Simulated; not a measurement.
# Stack of 1T-SnSe2 under 1T-ZnBr2, shifted by two thirds of the diagonal in a perpendicular field

What dipole does a perpendicular field induce in the stack of 1T-SnSe2 under 1T-ZnBr2, shifted by two thirds of the diagonal, and does the gap follow? A positive field points along +c.

Program: an electronic-structure code. Level of theory: plane-wave DFT, PBE-D3(BJ), built-in PAW. Results are calculated unless marked as measured.

## (1) Starting point

The cell holds 6 atoms: 2 Se, 1 Sn, 2 Br and 1 Zn. Cell: a = 3.592 Å, b = 3.592 Å, c = 47.187 Å, α = 90.0°, β = 90.0°, γ = 120.0°. Regions: layer 1: 1T-SnSe2, 3 atoms (2 Se and 1 Sn); layer 2: 1T-ZnBr2, 3 atoms (2 Br and 1 Zn). Vacuum lies along c.

## (2) Relaxing the slab

The starting cell is a guess, so the in-plane lattice and the atoms are relaxed first, with the slab cut off from its images along the normal.

input.yaml

```yaml
crystal:
  lattice:
    - [3.592297, 0.0, 0.0]
    - [-1.7961485, 3.1110204599, 0.0]
    - [0.0, 0.0, 47.1871218151]
  atoms:
    - { symbol: Se, position: [0.6666666667, 0.3333333333, 0.4143079562] }
    - { symbol: Sn, position: [0.0, 0.0, 0.4366709333] }
    - { symbol: Se, position: [0.3333333333, 0.6666666667, 0.4590339103] }
    - { symbol: Br, position: [0.3333333333, 0.6666666667, 0.5257894122] }
    - { symbol: Zn, position: [0.6666666667, 0.3333333333, 0.555740728] }
    - { symbol: Br, position: [0.0, 0.0, 0.5856920438] }
  periodic: [true, true, false]
kpoints:
  mp_grid: { grid: [12, 12, 1] }
hamiltonian:
  xc: pbe
  dispersion: d3bj
scf:
  occupations: { method: fermi_dirac, width: 0.05 }
  convergence: { dr2_threshold: 1.0e-09 }
relax:
  f_tol: 0.004
  max_steps: 90
  cell: {}
output:
  write_potential: true
  write_density: true
  volumetric_format: npy
```

Launch:

```console
$ dft run input.yaml --threads 4 --pin off --max-ram 6144MiB --backend cpu --events-out ev --progress --plain --runs-dir out
```

Numbers of over 12 decimals in the logs are rounded to 6 here.

The log of the run:

```text
Warning: relax.cell: scf.convergence.dr2_threshold = 1e-9 eV is looser than the 1.8340548645e-10 eV advised for a relaxation that steers and ends on the stress (1e-10 eV for each atom of the cell: 6, times the square of relax.cell.stress_2d_tol = 0.05 N/m over 18.1 Å (the atoms' height at the walk's start and 5 Å past either face), 2.764e-2 GPa, over a crystal's default 0.05). What an SCF threshold leaves in a stress goes as its square root, and in the free energy as the threshold itself, and one threshold admits the most on a small cell: [figures from the program's tests cut] Set scf.convergence.dr2_threshold to 1.8340548645e-10 eV or tighter. [rest of the remark cut]
Engine: dft, x86_64-unknown-linux-gnu
Pseudopotentials: kind: paw
Pseudopotential: Se, paw, valence charge 16, recommended cutoff 420 eV (normal), Se.paw
Pseudopotential: Sn, paw, valence charge 14, recommended cutoff 420 eV (normal), Sn.paw
Pseudopotential: Br, paw, valence charge 7, recommended cutoff 420 eV (normal), Br.paw
Pseudopotential: Zn, paw, valence charge 12, recommended cutoff 420 eV (normal), Zn.paw
Functional definition: PBE
  parameter kappa = 0.804
  parameter beta = 0.066725
  exchange = pbe_x(kappa = kappa, mu = beta*pi^2/3)
  correlation = pbe_c(beta = beta)
Crystal: 6 atoms, lattice volume = 527.350 Å³
Basis set: ecut = 420 eV, 10117 PW (Γ), exchange–correlation on 50×50×640 points (8 copies of the dense FFT grid, shifted against one another)
Bands: 44, of which v1, the nominal top of the filled ones, is band 36 counted from 1 (35 counted from 0)
Symmetry: 6 space group operations
Space group: P3m1 (ITA 156), of the structure as read, at distance tolerance 8.1e-5 Å
k-points: 19 of 144 (time reversal used)
Non-local potential: Se, projectors of the file, l = 0: 2, l = 1: 2, l = 2: 3, l = 3: 1
Non-local potential: Sn, projectors of the file, l = 0: 2, l = 1: 2, l = 2: 2, l = 3: 2
Non-local potential: Br, projectors of the file, l = 0: 2, l = 1: 2, l = 2: 2
Non-local potential: Zn, projectors of the file, l = 0: 2, l = 1: 2, l = 2: 3, l = 3: 1
PAW form: soft (Blöchl's): semilocal exchange-correlation on the pseudo side does not see the compensation charge
PAW one-centre angular grid: Se, 590 points (default); XC on 64 Gauss nodes
PAW one-centre angular grid: Sn, 590 points (default); XC on 64 Gauss nodes
PAW one-centre angular grid: Br, 110 points (default); XC on 64 Gauss nodes
PAW one-centre angular grid: Zn, 590 points (default); XC on 64 Gauss nodes
Initial density: superposition of atomic densities (neutral atoms: chi_scale 0, normalization atom), corrected by the library's trained network
Initial wavefunctions: pseudopotential atomic-orbital guess
Functional: x = pbe(κ = 0.804, μ = 0.219515), c = pbe(β = 0.066725)
SCF iter   1: F=—  HF=-25846.374050 eV  |F-HF|=—  |Δ(HF+E_count)|=         —  Δρ=1.83e-3  dr2=3.32e-2  ethr=1.77e-3  ⟨swp⟩=20.3  Hψ=6838  notcnv=0  defer=13
preconditioner: auto → Resta (q_TF=auto, 1.958 Å⁻¹)  ε∞=1.6  [insulator: Δε(μ)=1.502 eV  Ē_g=14.738 eV  σ=0.050 eV  W_gap=1.00  n_scr=28 (ndim 8)  ℏωp=11.7 eV  f_vac=0.750  D(μ)=0.00/eV (n_scr^D=0)  ε∞_Penn≈1.6  vacuum switching on, ρ_ref=1.6e-2 e/Å³]
SCF iter   2: F=—  HF=-25846.373251 eV  |F-HF|=—  |Δ(HF+E_count)|=   7.99e-4  Δρ=9.76e-4  dr2=2.62e-2  ethr=4.60e-5  ⟨swp⟩=5.5  Hψ=2713  notcnv=0  defer=46
SCF iter   3: F=—  HF=-25846.369983 eV  |F-HF|=—  |Δ(HF+E_count)|=   3.27e-3  Δρ=5.84e-4  dr2=3.05e-3  ethr=3.64e-5  ⟨swp⟩=3.5  Hψ=1187  notcnv=0  defer=46
SCF iter   4: F=—  HF=-25846.370203 eV  |F-HF|=—  |Δ(HF+E_count)|=   2.20e-4  Δρ=2.81e-4  dr2=3.92e-4  ethr=4.24e-6  ⟨swp⟩=4.3  Hψ=2034  notcnv=0  defer=38
SCF iter   5: F=—  HF=-25846.370267 eV  |F-HF|=—  |Δ(HF+E_count)|=   6.40e-5  Δρ=9.21e-5  dr2=3.22e-5  ethr=5.44e-7  ⟨swp⟩=3.4  Hψ=1747  notcnv=0  defer=38
SCF iter   6: F=—  HF=-25846.370297 eV  |F-HF|=—  |Δ(HF+E_count)|=   2.97e-5  Δρ=3.34e-5  dr2=5.34e-6  ethr=4.47e-8  ⟨swp⟩=2.9  Hψ=1758  notcnv=0  defer=38
SCF iter   7: F=—  HF=-25846.370355 eV  |F-HF|=—  |Δ(HF+E_count)|=   5.80e-5  Δρ=1.16e-5  dr2=6.45e-7  ethr=7.42e-9  ⟨swp⟩=3.1  Hψ=1740  notcnv=0  defer=38
SCF iter   8: F=—  HF=-25846.370355 eV  |F-HF|=—  |Δ(HF+E_count)|=   4.50e-7  Δρ=4.94e-6  dr2=3.37e-7  ethr=8.95e-10  ⟨swp⟩=4.3  Hψ=2040  notcnv=0  defer=38
SCF iter   9: F=—  HF=-25846.370355 eV  |F-HF|=—  |Δ(HF+E_count)|=   1.94e-8  Δρ=1.60e-6  dr2=2.21e-8  ethr=4.68e-10  ⟨swp⟩=2.6  Hψ=1214  notcnv=0  defer=38
SCF iter  10: F=—  HF=-25846.370355 eV  |F-HF|=—  |Δ(HF+E_count)|=   2.14e-8  Δρ=6.14e-7  dr2=1.91e-9  ethr=3.07e-11  ⟨swp⟩=3.2  Hψ=1637  notcnv=0  defer=38
SCF iter  11: F=-25846.370355 eV  HF=-25846.370355 eV  |F-HF|=4.11e-10  |Δ(HF+E_count)|=   8.69e-9  Δρ=2.14e-7  dr2=5.21e-10  ethr=1.39e-12  ⟨swp⟩=12.9  Hψ=6874  notcnv=0
SCF 1 converged in 11 iterations: F = -25846.370355 eV  dr2 = 5.21e-10
  greatest PAW one-centre occupation: 1.000 electrons in one spin orbital (limit 2), on the Se atom at site 2 (counted from 0), in its partial waves of l = 2
relax step   1: F+E_penalty+E_count = -25846.37035540 eV  Δ(F+E_penalty+E_count) = +0.000e0 eV  max|allowed force component| = 9.510e0 eV/Å  Δτ_max = 0.0000 Å  P = +46.693 N/m  Ω = 527.350 Å³  fix = [c, alpha, beta]  reactions: c +0.000 N/m  (11 SCF iters, accepted)
Crystal: 6 atoms, lattice volume = 538.587 Å³
Basis set: ecut = 420 eV, 10405 PW (Γ), exchange–correlation on 50×50×640 points (8 copies of the dense FFT grid, shifted against one another)
Initial density: handed on by an earlier stage of this run
Initial wavefunctions: those handed on with the density
iter 1 solved again at ethr=1.71e-4 eV; its pass at ethr=3.10e-3 eV (dr2=1.23e-1 eV) is discarded
SCF iter   1: F=—  HF=-25849.695377 eV  |F-HF|=—  |Δ(HF+E_count)|=         —  Δρ=4.26e-3  dr2=1.21e-1  ethr=1.71e-4  ⟨swp⟩=4.8  Hψ=6205  notcnv=0  defer=1
preconditioner: auto → Resta (q_TF=auto, 1.951 Å⁻¹)  ε∞=1.6  [insulator: Δε(μ)=1.076 eV  Ē_g=14.416 eV  σ=0.050 eV  W_gap=1.00  n_scr=28 (ndim 8)  ℏωp=11.5 eV  f_vac=0.746  D(μ)=0.00/eV (n_scr^D=0)  ε∞_Penn≈1.6  vacuum switching on, ρ_ref=1.5e-2 e/Å³]
SCF iter   2: F=—  HF=-25849.665094 eV  |F-HF|=—  |Δ(HF+E_count)|=   3.03e-2  Δρ=1.92e-3  dr2=1.49e-2  ethr=1.68e-4  ⟨swp⟩=5.6  Hψ=1852  notcnv=0  defer=3
SCF iter   3: F=—  HF=-25849.663766 eV  |F-HF|=—  |Δ(HF+E_count)|=   1.33e-3  Δρ=9.25e-4  dr2=6.36e-3  ethr=2.07e-5  ⟨swp⟩=3.2  Hψ=1909  notcnv=0  defer=43
SCF iter   4: F=—  HF=-25849.663396 eV  |F-HF|=—  |Δ(HF+E_count)|=   3.70e-4  Δρ=3.86e-4  dr2=2.38e-3  ethr=8.84e-6  ⟨swp⟩=3.1  Hψ=1504  notcnv=0  defer=43
[...]
relax step   6: F+E_penalty+E_count = -25852.66287700 eV  Δ(F+E_penalty+E_count) = -1.639e-1 eV  max|allowed force component| = 1.630e-1 eV/Å  Δτ_max = 0.1679 Å  P = +0.674 N/m  Ω = 583.306 Å³  energy of the carried Pulay correction = -7.306e-3 eV  fix = [c, alpha, beta]  reactions: c +0.000 N/m  (11 SCF iters, accepted)
[...]
relax step   7: F+E_penalty+E_count = -25852.70867066 eV  Δ(F+E_penalty+E_count) = -4.579e-2 eV  max|allowed force component| = 4.471e-2 eV/Å  Δτ_max = 0.1719 Å  P = +0.093 N/m  Ω = 586.870 Å³  energy of the carried Pulay correction = -7.746e-3 eV  fix = [c, alpha, beta]  reactions: c +0.000 N/m  (11 SCF iters, accepted)
[...]
relax step   8: F+E_penalty+E_count = -25852.71051914 eV  Δ(F+E_penalty+E_count) = -1.848e-3 eV  max|allowed force component| = 4.945e-2 eV/Å  Δτ_max = 0.0657 Å  P = -0.049 N/m  Ω = 586.853 Å³  energy of the carried Pulay correction = -7.744e-3 eV  fix = [c, alpha, beta]  reactions: c -0.000 N/m  (10 SCF iters, accepted)
[...]
relax step   9: F+E_penalty+E_count = -25852.71083070 eV  Δ(F+E_penalty+E_count) = -3.116e-4 eV  max|allowed force component| = 1.550e-3 eV/Å  Δτ_max = 0.0094 Å  P = +0.014 N/m  Ω = 586.948 Å³  energy of the carried Pulay correction = -7.756e-3 eV  fix = [c, alpha, beta]  reactions: c +0.000 N/m  (8 SCF iters, accepted)
Basis set: ecut = 420 eV, 11509 PW (Γ), exchange–correlation on 54×54×640 points (8 copies of the dense FFT grid, shifted against one another)
Initial wavefunctions: pseudopotential atomic-orbital guess (no wavefunctions were taken with the density)
iter 1 solved again at ethr=1.66e-6 eV; its pass at ethr=3.10e-3 eV (dr2=1.20e-3 eV) is discarded
SCF iter   1: F=—  HF=-25852.686682 eV  |F-HF|=—  |Δ(HF+E_count)|=         —  Δρ=4.47e-4  dr2=3.38e-5  ethr=1.66e-6  ⟨swp⟩=4.9  Hψ=8474  notcnv=0
preconditioner: auto → Resta (q_TF=auto, 1.923 Å⁻¹)  ε∞=1.9  [insulator: Δε(μ)=0.732 eV  Ē_g=10.467 eV  σ=0.050 eV  W_gap=1.00  n_scr=46 (ndim 8)  ℏωp=9.9 eV  f_vac=0.717  D(μ)=0.00/eV (n_scr^D=0)  ε∞_Penn≈1.9  vacuum switching on, ρ_ref=7.9e-3 e/Å³]
SCF iter   2: F=—  HF=-25852.705777 eV  |F-HF|=—  |Δ(HF+E_count)|=   1.91e-2  Δρ=2.30e-4  dr2=2.10e-5  ethr=4.70e-8  ⟨swp⟩=3.9  Hψ=2163  notcnv=0
SCF iter   3: F=—  HF=-25852.713192 eV  |F-HF|=—  |Δ(HF+E_count)|=   7.41e-3  Δρ=9.13e-5  dr2=2.82e-5  ethr=2.91e-8  ⟨swp⟩=2.7  Hψ=1337  notcnv=0
SCF iter   4: F=—  HF=-25852.714873 eV  |F-HF|=—  |Δ(HF+E_count)|=   1.68e-3  Δρ=2.85e-5  dr2=1.45e-5  ethr=2.91e-8  ⟨swp⟩=2.5  Hψ=1118  notcnv=0  defer=1
SCF iter   5: F=—  HF=-25852.715020 eV  |F-HF|=—  |Δ(HF+E_count)|=   1.48e-4  Δρ=1.06e-5  dr2=5.36e-7  ethr=2.01e-8  ⟨swp⟩=2.0  Hψ=1114  notcnv=0  defer=1
SCF iter   6: F=—  HF=-25852.715115 eV  |F-HF|=—  |Δ(HF+E_count)|=   9.50e-5  Δρ=3.29e-6  dr2=3.05e-8  ethr=7.44e-10  ⟨swp⟩=2.9  Hψ=1434  notcnv=0  defer=1
SCF iter   7: F=—  HF=-25852.715122 eV  |F-HF|=—  |Δ(HF+E_count)|=   6.22e-6  Δρ=8.59e-7  dr2=2.62e-9  ethr=4.24e-11  ⟨swp⟩=3.5  Hψ=1773  notcnv=0  defer=1
SCF iter   8: F=-25852.715123 eV  HF=-25852.715122 eV  |F-HF|=1.58e-7  |Δ(HF+E_count)|=   8.76e-7  Δρ=2.55e-7  dr2=6.47e-10  ethr=1.39e-12  ⟨swp⟩=23.9  Hψ=7383  notcnv=0
SCF 10 converged in 8 iterations: F = -25852.715123 eV  dr2 = 6.47e-10
relax step  10: F+E_penalty+E_count = -25852.71512255 eV  Δ(F+E_penalty+E_count) = -4.292e-3 eV  max|allowed force component| = 2.288e-3 eV/Å  Δτ_max = 0.0000 Å  P = -0.033 N/m  Ω = 586.948 Å³  fix = [c, alpha, beta]  reactions: c -0.000 N/m  stress off target by 3.28e-2 N/m on what of the cell is left free  SCF on the basis re-selected at this cell (its energy is not comparable with the rows above)  (8 SCF iters)
basis re-selected at this cell: Δ(F+E_penalty+E_count) = -4.292e-3 eV, ΔP = -0.047 N/m vs the last step (what re-selecting the basis moved, of the pressure what is left beyond the Pulay correction that the steps carried, after the strain that the cell walked since its last selection, with what the two solves' SCF thresholds leave and, on support functions, any second-order correction that the steps lacked; it is no measure of the basis error at this ecutwfc). The dense FFT grid was sized anew with the basis: this SCF ran on 27×27×320 points, the steps before it on 25×25×320, so part of this shift can come from that change (see relax.cell in the input reference). [rest of the remark cut]
WARN: The input density's exchange-correlation potential varies sharply where the density is thin. Do not read a vacuum level from v_tot or v_xc, or from such a field of the output density. On a cell that repeats whose density bears no net charge and no dipole along the vacuum's axis use v_es (v_loc + v_h of the components); under efield.dipole_correction with no amplitude use v_es + v_field, which holds any external [...]
SCF converged after 8 iterations
Free energy (F): -25852.715123 eV
Harris-Foulkes:  -25852.715122 eV  (|F-HF|=1.58e-7)
Internal energy: -25852.715072 eV  (E = F + TS)
E sigma→0 (E₀):  -25852.715097 eV
Entropy (-TS):   -0.000050 eV (-0.008 meV/atom)
Fermi energy:    -5.461305 eV
--- Per-component energies (eV) ---
  E_band       = -1808.183127
  E_kinetic    = 821.017736
  E_local      = -301353.763324  (includes V_loc(G=0)·N_el)
  E_nonlocal   = -463.132085
  E_hartree    = 150044.118877
  E_xc         = -1253.512599
  E_vxc        = -547.250915  (∫ρ·V_xc dr)
  E_paw        = -14289.830043  (= ΣΔE_a)
  E_vpaw       = -353.283730  (= ΣTr[D̂ρ^β])
  E_aug_tail   = -0.001586  (compensation charges beyond the density's cutoff)
  E_ewald      = 140643.915954
  E_disp       = -1.528004  (pairwise vdW)
  E_smearing   = -0.000050  (= −TS)
  E_closure    = -0.000000  (closes the sum)
  Σ components = -25852.715123   (vs F -25852.715123, Δ=0.00e0)
--- Forces (eV/Å), atoms counted from 1 ---
  atom   1  Se     0.00000000    -0.00000000     0.00228801
  atom   2  Sn    -0.00000000     0.00000000    -0.00087856
  atom   3  Se    -0.00000000     0.00000000    -0.00131129
  atom   4  Br     0.00000000    -0.00000000    -0.00022174
  atom   5  Zn     0.00000000    -0.00000000     0.00058796
  atom   6  Br    -0.00000000     0.00000000    -0.00046635
  max |Σ_I F_I| component: 1.97e-6 eV/Å
--- 2D stress c σ (N/m, compression-positive) ---
       -0.032769      -0.000000       0.000000
       -0.000000      -0.032769       0.000000
        0.000000       0.000000      -0.000000
  P = ½ c Tr σ = -0.0328 N/m
--- Band table (eV; the first three rows and the last of 19) ---
  k-point 0: bands = [... 32 lower, -6.3019, -6.3019, -5.9140, -5.9140, -4.2227, -3.4292, -2.6643, -1.5791, ... 4 higher]
  k-point 1: bands = [... 32 lower, -6.9321, -6.5356, -6.2986, -5.8579, -3.8386, -3.1870, -2.2159, -1.3612, ... 4 higher]
  k-point 2: bands = [... 32 lower, -7.1171, -6.9669, -6.8564, -5.8737, -3.5750, -2.8273, -1.9231, -0.8889, ... 4 higher]
  k-point 18: bands = [... 32 lower, -7.7124, -7.6360, -6.8500, -6.7762, -4.1429, -2.7947, -0.7749, -0.7726, ... 4 higher]
  the weakly bound empty levels are not read free of the cell's end (no_gap_told)
--- Relaxed structure (9 steps of the walk, 9 accepted, 1 SCFs on fresh bases) ---
  F+E_penalty+E_count = -25852.71512255 eV   max|allowed force component| = 2.288e-3 eV/Å   (the final SCF, on the basis selected at the relaxed cell)
  cell:  # Å, volume = 586.9477 Å³
    - [3.789856, 0, 0]
    - [-1.894928, 3.282111, 0]
    - [0, 0, 47.1871218151]
  atoms:
    - { symbol: Se, position: [0.666667, 0.333333, 0.389286] }
    - { symbol: Sn, position: [0, 0, 0.423447] }
    - { symbol: Se, position: [0.333333, 0.666667, 0.457595] }
    - { symbol: Br, position: [0.333333, 0.666667, 0.537734] }
    - { symbol: Zn, position: [0.666667, 0.333333, 0.568949] }
    - { symbol: Br, position: [0, 0, 0.600224] }
```

Elapsed: 5.1 min, on 4 threads of AMD EPYC (Zen 3), shared host; peak memory 1.2 GiB; 18 min of CPU time.

The steps of the relaxation:

| step | energy less that of the first step (eV) | largest force component (eV/Å) | volume (Å³) |
| --- | --- | --- | --- |
| 1 | 0.0000 | 9.5096 | 527.35 |
| 2 | -3.2929 | 5.9486 | 538.59 |
| 3 | -4.8648 | 3.2728 | 545.80 |
| 4 | -5.6666 | 1.4577 | 555.91 |
| 5 | -6.1286 | 0.5381 | 571.93 |
| 6 | -6.2925 | 0.1630 | 583.31 |
| 7 | -6.3383 | 0.0447 | 586.87 |
| 8 | -6.3402 | 0.0495 | 586.85 |
| 9 | -6.3405 | 0.0015 | 586.95 |
| 10* | -6.3448 | 0.0023 | 586.95 |

Relaxation steps marked * repeat the geometry before them on a plane-wave basis chosen anew for their cell, so energy and pressure can jump there.

Forces are held to the 6 operations that the run works with; a distortion that breaks them can't arise in this run.

| cell as run | before | after | change |
| --- | --- | --- | --- |
| a (Å) | 3.592 | 3.790 | +5.5 % |
| b (Å) | 3.592 | 3.790 | +5.5 % |

The atoms that moved most (Å, along periodic axes as changes of fractional coordinates times the final cell, across vacuum about the mean position):

| atom | dx | dy | dz | length |
| --- | --- | --- | --- | --- |
| Se1 | 0.000 | 0.000 | -1.181 | 1.181 |
| Br6 | 0.000 | 0.000 | 0.686 | 0.686 |
| Sn2 | 0.000 | 0.000 | -0.624 | 0.624 |
| Zn5 | 0.000 | 0.000 | 0.623 | 0.623 |
| Br4 | 0.000 | 0.000 | 0.564 | 0.564 |
| Se3 | 0.000 | 0.000 | -0.068 | 0.068 |

Final coordinates:

```xyz
6
Lattice="3.7899 0.0000 0.0000 -1.8949 3.2821 0.0000 0.0000 0.0000 47.1871" Properties=species:S:1:pos:R:3
Se    1.8949    1.0940   18.3693
Sn    0.0000    0.0000   19.9812
Se    0.0000    2.1881   21.5926
Br    0.0000    2.1881   25.3741
Zn    1.8949    1.0940   26.8470
Br    0.0000    0.0000   28.3228
```

The lattice constant a goes from 3.592 to 3.790 Å.

(Part 1 of 2 ends here.)

[Logs are printed without paths, hosts, clocks, repeated set-up lines and the standing remarks that a program may print on its own settings, such as how far it seeks lower states.]

[Hosts, paths, dates, database ids (printed as entryN), source tags and the programs' standing remarks are cut or masked in the printed files.]

[Maps of the electrostatic potential energy from the program leave out the sawtooth potential of an applied field or a dipole correction, so their vacuum need not be flat; planar profiles and work functions include it.]
